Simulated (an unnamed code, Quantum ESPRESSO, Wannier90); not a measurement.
# Ballistic channels from Wannier functions: zigzag Zn chain, bond 2.60 Å, width 1.6 Å, part 2 of 6

Aim: a Wannier model and the conductance steps that follow from it, for this wire: zigzag Zn chain, bond 2.60 Å, width 1.6 Å.

Quantum ESPRESSO 7.5 and Wannier90 3.1.0; plane-wave DFT, PBE, PseudoDojo norm-conserving pseudopotentials; cross-check by the unnamed code with PAW datasets.

So far. Step 2 (SCF with pw.x): The run needed 8 iterations to bring the estimated error under 1e-07 Ry; the largest force on any atom, held or free, is 0.32 eV/Å.

**6. Wannier functions and transport, with num_wann = 8**

Level of this step: maximally localised Wannier functions and ballistic conductance; plane-wave DFT, PBE, PseudoDojo norm-conserving pseudopotentials (Wannier90).

Contents of wan_try.win:

```
num_wann = 8
num_bands = 58
num_iter = 200
num_print_cycles = 20
conv_tol = 1e-8
conv_window = 5
guiding_centres = true
dis_num_iter = 1500
dis_conv_tol = 1e-8
dis_win_min = -12.6513
dis_win_max = 7.3487
dis_froz_max = -0.1513
search_shells = 120
fermi_energy = -1.6513

transport = true
transport_mode = bulk
one_dim_axis = z
dist_cutoff = 16.3
dist_cutoff_mode = one_dim
tran_win_min = -4.0
tran_win_max = 2.0
tran_energy_step = 0.02

bands_plot = true
bands_num_points = 96
begin kpoint_path
G 0.0 0.0 0.0 Z 0.0 0.0 0.5
end kpoint_path

begin projections
Zn:s;p
end projections

begin unit_cell_cart
ang
  9.0000000000 0.0000000000 0.0000000000
  0.0000000000 8.0000000000 0.0000000000
  0.0000000000 0.0000000000 4.0987803064
end unit_cell_cart

begin atoms_frac
  Zn -0.0888888889 0.0000000000 0.0000000000
  Zn 0.0888888889 0.0000000000 0.5000000000
end atoms_frac

mp_grid = 1 1 8
begin kpoints
  0.0 0.0 0.0000000000
  0.0 0.0 0.1250000000
  0.0 0.0 0.2500000000
  0.0 0.0 0.3750000000
  0.0 0.0 0.5000000000
  0.0 0.0 0.6250000000
  0.0 0.0 0.7500000000
  0.0 0.0 0.8750000000
end kpoints
```

The run is started by

```console
> OMP_NUM_THREADS=1 wannier90.x wan_try > wan_try.run.log
```

Output:

```text
+---------------------------------------------------+
             |                                                   |
             |                   WANNIER90                       |
             |                                                   |
             +---------------------------------------------------+
             |                                                   |
             |        Welcome to the Maximally-Localized         |
             |        Generalized Wannier Functions code         |
[...]
|  Wannier90 Developer Group:                       |
             |    Giovanni Pizzi    (EPFL)                       |
             |    Valerio Vitale    (Cambridge)                  |
             |    David Vanderbilt  (Rutgers University)         |
             |    Nicola Marzari    (EPFL)                       |
             |    Ivo Souza         (Universidad del Pais Vasco) |
             |    Arash A. Mostofi  (Imperial College London)    |
             |    Jonathan R. Yates (University of Oxford)       |
[...]
|  For the full list of Wannier90 3.x authors,      |
             |  please check the code documentation and the      |
             |  README on the GitHub page of the code            |
[...]
|  Please cite                                      |
[...]
|  [ref] "Wannier90 as a community code:            |
             |        new features and applications",            |
             |        G. Pizzi et al., J. Phys. Cond. Matt. 32,  |
             |        165902 (2020).                             |
[...]
|  in any publications arising from the use of      |
             |  this code. For the method please cite            |
[...]
|  [ref] "Maximally Localized Generalised Wannier   |
             |         Functions for Composite Energy Bands"     |
             |         N. Marzari and D. Vanderbilt              |
             |         Phys. Rev. B 56 12847 (1997)              |
[...]
|  [ref] "Maximally Localized Wannier Functions     |
             |         for Entangled Energy Bands"               |
             |         I. Souza, N. Marzari and D. Vanderbilt    |
             |         Phys. Rev. B 65 035109 (2001)             |
[...]
| Copyright (c) 1996-2020                           |
             |        The Wannier90 Developer Group and          |
             |        individual contributors                    |
[...]
|      Release: 3.1.0        5th March    2020      |
[...]
| This program is free software; you can            |
[...]
|                          7               2                                 |
[...]
| Completeness relation is fully satisfied [Eq. (B1), PRB 56, 12847 (1997)]  |
[...]
|                  b_k Vectors (Ang^-1) and Weights (Ang^2)                  |
 |                  ----------------------------------------                  |
 |            No.         b_k(x)      b_k(y)      b_k(z)        w_b           |
 |            ---        --------------------------------     --------        |
 |             1         0.000000    0.000000    0.191618    13.617567        |
 |             2         0.000000    0.000000   -0.191618    13.617567        |
 |             3         0.698132    0.000000    0.000000     1.025877        |
 |             4        -0.698132    0.000000    0.000000     1.025877        |
 |             5         0.000000    0.785398    0.000000     0.810569        |
 |             6         0.000000   -0.785398    0.000000     0.810569        |
[...]
|                           b_k Directions (Ang^-1)                          |
 |                           -----------------------                          |
 |            No.           x           y           z                         |
 |            ---        --------------------------------                     |
 |             1         0.000000    0.000000    0.191618                     |
 |             2         0.698132    0.000000    0.000000                     |
 |             3         0.000000    0.785398    0.000000                     |
[...]
 *============================================================================*

 Starting a new Wannier90 calculation ...

 Reading overlaps from wan_try.mmn

 Reading projections from wan_try.amn

 *------------------------------- DISENTANGLE --------------------------------*
 +----------------------------------------------------------------------------+
 |                              Energy  Windows                               |
 |                              ---------------                               |
 |                   Outer:  -12.65130  to    7.34870  (eV)                   |
 |                   Inner:  -12.65130  to   -0.15130  (eV)                   |
 +----------------------------------------------------------------------------+
 ERROR AT K-POINT    1 THERE ARE 13 BANDS INSIDE THE INNER WINDOW AND ONLY 8 TARGET BANDS
BANDS: (eV)  -8.94695   -8.85231   -8.82596   -8.70850   -8.63583   -8.48446   -8.43678   -8.41011   -8.35381   -8.24691
  -6.70140   -2.53707   -0.85146    0.45274    1.66079    1.82313    2.42313    3.30074    3.42539    3.84973
   4.24146    4.99928    5.97384    6.59856    6.91125    6.98911
 Exiting.......
 dis_windows: More states in the frozen window than target WFs
[the rest left out]
[key lines of the parts left out:]
|  Fermi energy (eV)                         :            -1.651             |
```

The program refused the input before any cycle.

The fault put into the input: more states in the frozen window than Wannier functions (num_wann = 8).

The frozen window can't hold more states than there are functions: narrow it or add projections.

[end of part 2 of 6]

[Logs are printed without paths, hosts, clocks, repeated set-up lines and the standing remarks that a program may print on its own settings, such as how far it seeks lower states.]

[Hosts, paths, dates, database ids (printed as entryN), source tags and the programs' standing remarks are cut or masked in the printed files.]

[Maps of the electrostatic potential energy from the unnamed code leave out the sawtooth potential of an applied field or a dipole correction, so their vacuum need not be flat; planar profiles and work functions include it.]
